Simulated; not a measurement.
# Band edges and screening of 1T-MCl₂ layers

How do lattice constant, gap, band edges against the vacuum and out-of-plane screening change with the metal?

**Method.** Plane waves with PAW datasets (the program's set soft_2), PBE with D3(BJ) or D4 dispersion as listed, spin-polarised where a moment is listed. Cell and atoms are relaxed, then single points with 18 Å of vacuum and a dipole correction give the bands along the symmetry path and the vacuum levels; the slope of the dipole p over the fields up to 0.1 V/Å along the normal (atoms held, so electronic screening alone; stronger fields, where run, are left out of the fit) is quoted as p/(ε₀AE), the thickness of a perfect conductor with the same dipole.

Results:

```
   layer  upper / lower face  dispersion  moment (μB a cell)  a (Å)  gap (eV)  ionisation energy (eV)  affinity (eV)  work function (eV)  vacuum step (eV)  outer atoms apart (Å)  equivalent conductor (Å)
1T-NiCl2             Cl / Cl          D3                 2.0   3.45      1.17                    6.55           5.38                   -              0.00                   2.63                      4.09
1T-ZnCl2             Cl / Cl          D3                   -   3.56      4.56                    7.81           3.25                   -              0.00                   2.75                      4.01
1T-MnCl2             Cl / Cl          D3                 5.0   3.66      1.70                    6.27           4.57                   -              0.00                   2.80                      4.01
1T-CdCl2             Cl / Cl          D3                   -   3.85      3.97                    7.99           4.02                   -              0.00                   2.91                      4.00
1T-GeCl2             Cl / Cl          D3                   -   3.89      2.71                    7.02           4.30                   -              0.00                   2.99                      4.26
1T-CaCl2             Cl / Cl          D3                   -   4.07      5.79                    8.22           2.42                   -              0.00                   2.84                      3.63
1T-SnCl2             Cl / Cl          D3                   -   4.23      2.42                    6.75           4.34                   -              0.00                   3.04                      4.13
1T-PbCl2             Cl / Cl          D3                   -   4.33      3.11                    7.35           4.23                   -              0.00                   3.04                      4.03
1T-SrCl2             Cl / Cl          D3                   -   4.40      5.86                    8.01           2.15                   -              0.00                   2.83                      3.47
```

What this shows: The rows are sorted by lattice constant, from 3.45 Å (1T-NiCl2) to 4.40 Å (1T-SrCl2). All of the 9 layers have a gap over 0.05 eV, from 1.17 eV (1T-NiCl2) to 5.86 eV (1T-SrCl2). The equivalent conductor thickness less the distance between the outer atoms runs from +0.6 to +1.5 Å. The gap shows no steady trend with the lattice constant. Ionisation energies run from 6.27 eV (1T-MnCl2) to 8.22 eV (1T-CaCl2). 1T-NiCl2 and 1T-MnCl2 keep a moment.

What the numbers leave out: PBE gaps usually lie under quasiparticle gaps, and spin-orbit coupling and excitons are left out. The layers are built from prototypes, and no phonons were run to test their stability; OH-capped layers and open-shell layers run without spin are not listed. In the rows with elements from Sb on, spin-orbit coupling can change gaps by tenths of an eV. Spin-polarised layers come from one ferromagnetic start in the smallest cell, without a Hubbard term, so a missing gap can be the functional's fault. The table is a selection: not every member that was run is listed.

Wall times in the study that this comes from, which may hold more runs than are used here (3 atoms, cutoff 420 eV):

| run | level | formula | k-mesh | hardware | runs | wall time |
| --- | --- | --- | --- | --- | --- | --- |
| cell relaxation | PBE-D3(BJ), spin-polarised | NiCl2 | 12×12×1 | 2 threads of Arm Neoverse V1, shared host | 1 | 73 s |
| SCF, bands and DOS | PBE-D3(BJ), spin-polarised | NiCl2 | 18×18×1 | 2 threads of Arm Neoverse V1, shared host | 1 | 40 s |
| SCF and bands | PBE-D3(BJ), spin-polarised | NiCl2 | 18×18×1 | 2 threads of Arm Neoverse V1, shared host | 2 | 40 to 42 s each |
| cell relaxation | PBE-D3(BJ) | ZnCl2; CdCl2; CaCl2 | 12×12×1 | 2 threads of Arm Neoverse V1, shared host | 3 | 26 to 45 s each |
| SCF, bands and DOS | PBE-D3(BJ) | ZnCl2; CdCl2; CaCl2 | 12×12×1 to 18×18×1 | 2 threads of Arm Neoverse V1, shared host | 5 | 14 to 20 s each |
| SCF and bands | PBE-D3(BJ) | ZnCl2; CdCl2; CaCl2 | 12×12×1 to 18×18×1 | 2 threads of Arm Neoverse V1, shared host | 10 | 11 to 14 s each |
| cell relaxation | PBE-D3(BJ), spin-polarised | MnCl2 | 12×12×1 | 2 threads of Intel Xeon Platinum 8259CL at 2.50GHz (Skylake/Cascade Lake), shared host | 1 | 86 s |
| SCF, bands and DOS | PBE-D3(BJ), spin-polarised | MnCl2 | 18×18×1 | 2 threads of Intel Xeon Platinum 8259CL at 2.50GHz (Skylake/Cascade Lake), shared host | 1 | 35 s |
| SCF and bands | PBE-D3(BJ), spin-polarised | MnCl2 | 18×18×1 | 2 threads of Intel Xeon Platinum 8259CL at 2.50GHz (Skylake/Cascade Lake), shared host | 2 | 32 s each |
| SCF and bands | PBE, spin-orbit | CdCl2 | 12×12×1 | 2 threads of Arm Neoverse V1, shared host | 2 | 65 to 66 s each |
| cell relaxation | PBE-D3(BJ) | GeCl2; PbCl2; SrCl2 | 12×12×1 | 2 threads of Arm Neoverse V2, shared host | 3 | 41 to 75 s each |
| SCF, bands and DOS | PBE-D3(BJ) | GeCl2; PbCl2; SrCl2 | 12×12×1 to 18×18×1 | 2 threads of Arm Neoverse V2, shared host | 3 | 11 to 36 s each |
| SCF and bands | PBE-D3(BJ) | GeCl2; PbCl2; SrCl2 | 12×12×1 to 18×18×1 | 2 threads of Arm Neoverse V2, shared host | 5 | 12 to 25 s each |
| cell relaxation | PBE-D3(BJ) | SnCl2 | 12×12×1 | 2 threads of Intel Xeon Platinum 8488C (Sapphire Rapids), shared host | 1 | 61 s |
| SCF, bands and DOS | PBE-D3(BJ) | SnCl2 | 18×18×1 | 2 threads of Intel Xeon Platinum 8488C (Sapphire Rapids), shared host | 1 | 13 s |
| SCF and bands | PBE-D3(BJ) | SnCl2 | 18×18×1 | 2 threads of Intel Xeon Platinum 8488C (Sapphire Rapids), shared host | 2 | 13 s each |
| SCF and bands | PBE-D3(BJ) | SrCl2 | 12×12×1 | 2 threads of Arm Neoverse V2, overloaded host | 3 | 27 to 31 s each |
| SCF, bands and DOS | PBE-D3(BJ) | SrCl2 | 12×12×1 | 2 threads of Arm Neoverse V2, overloaded host | 1 | 41 s |
| relaxation of atoms | PBE-D3(BJ) | SrCl2 | 12×12×1 | 2 threads of Arm Neoverse V2, shared host | 2 | 30 s each |

[Logs are printed without paths, hosts, clocks, repeated set-up lines and the standing remarks that a program may print on its own settings, such as how far it seeks lower states.]
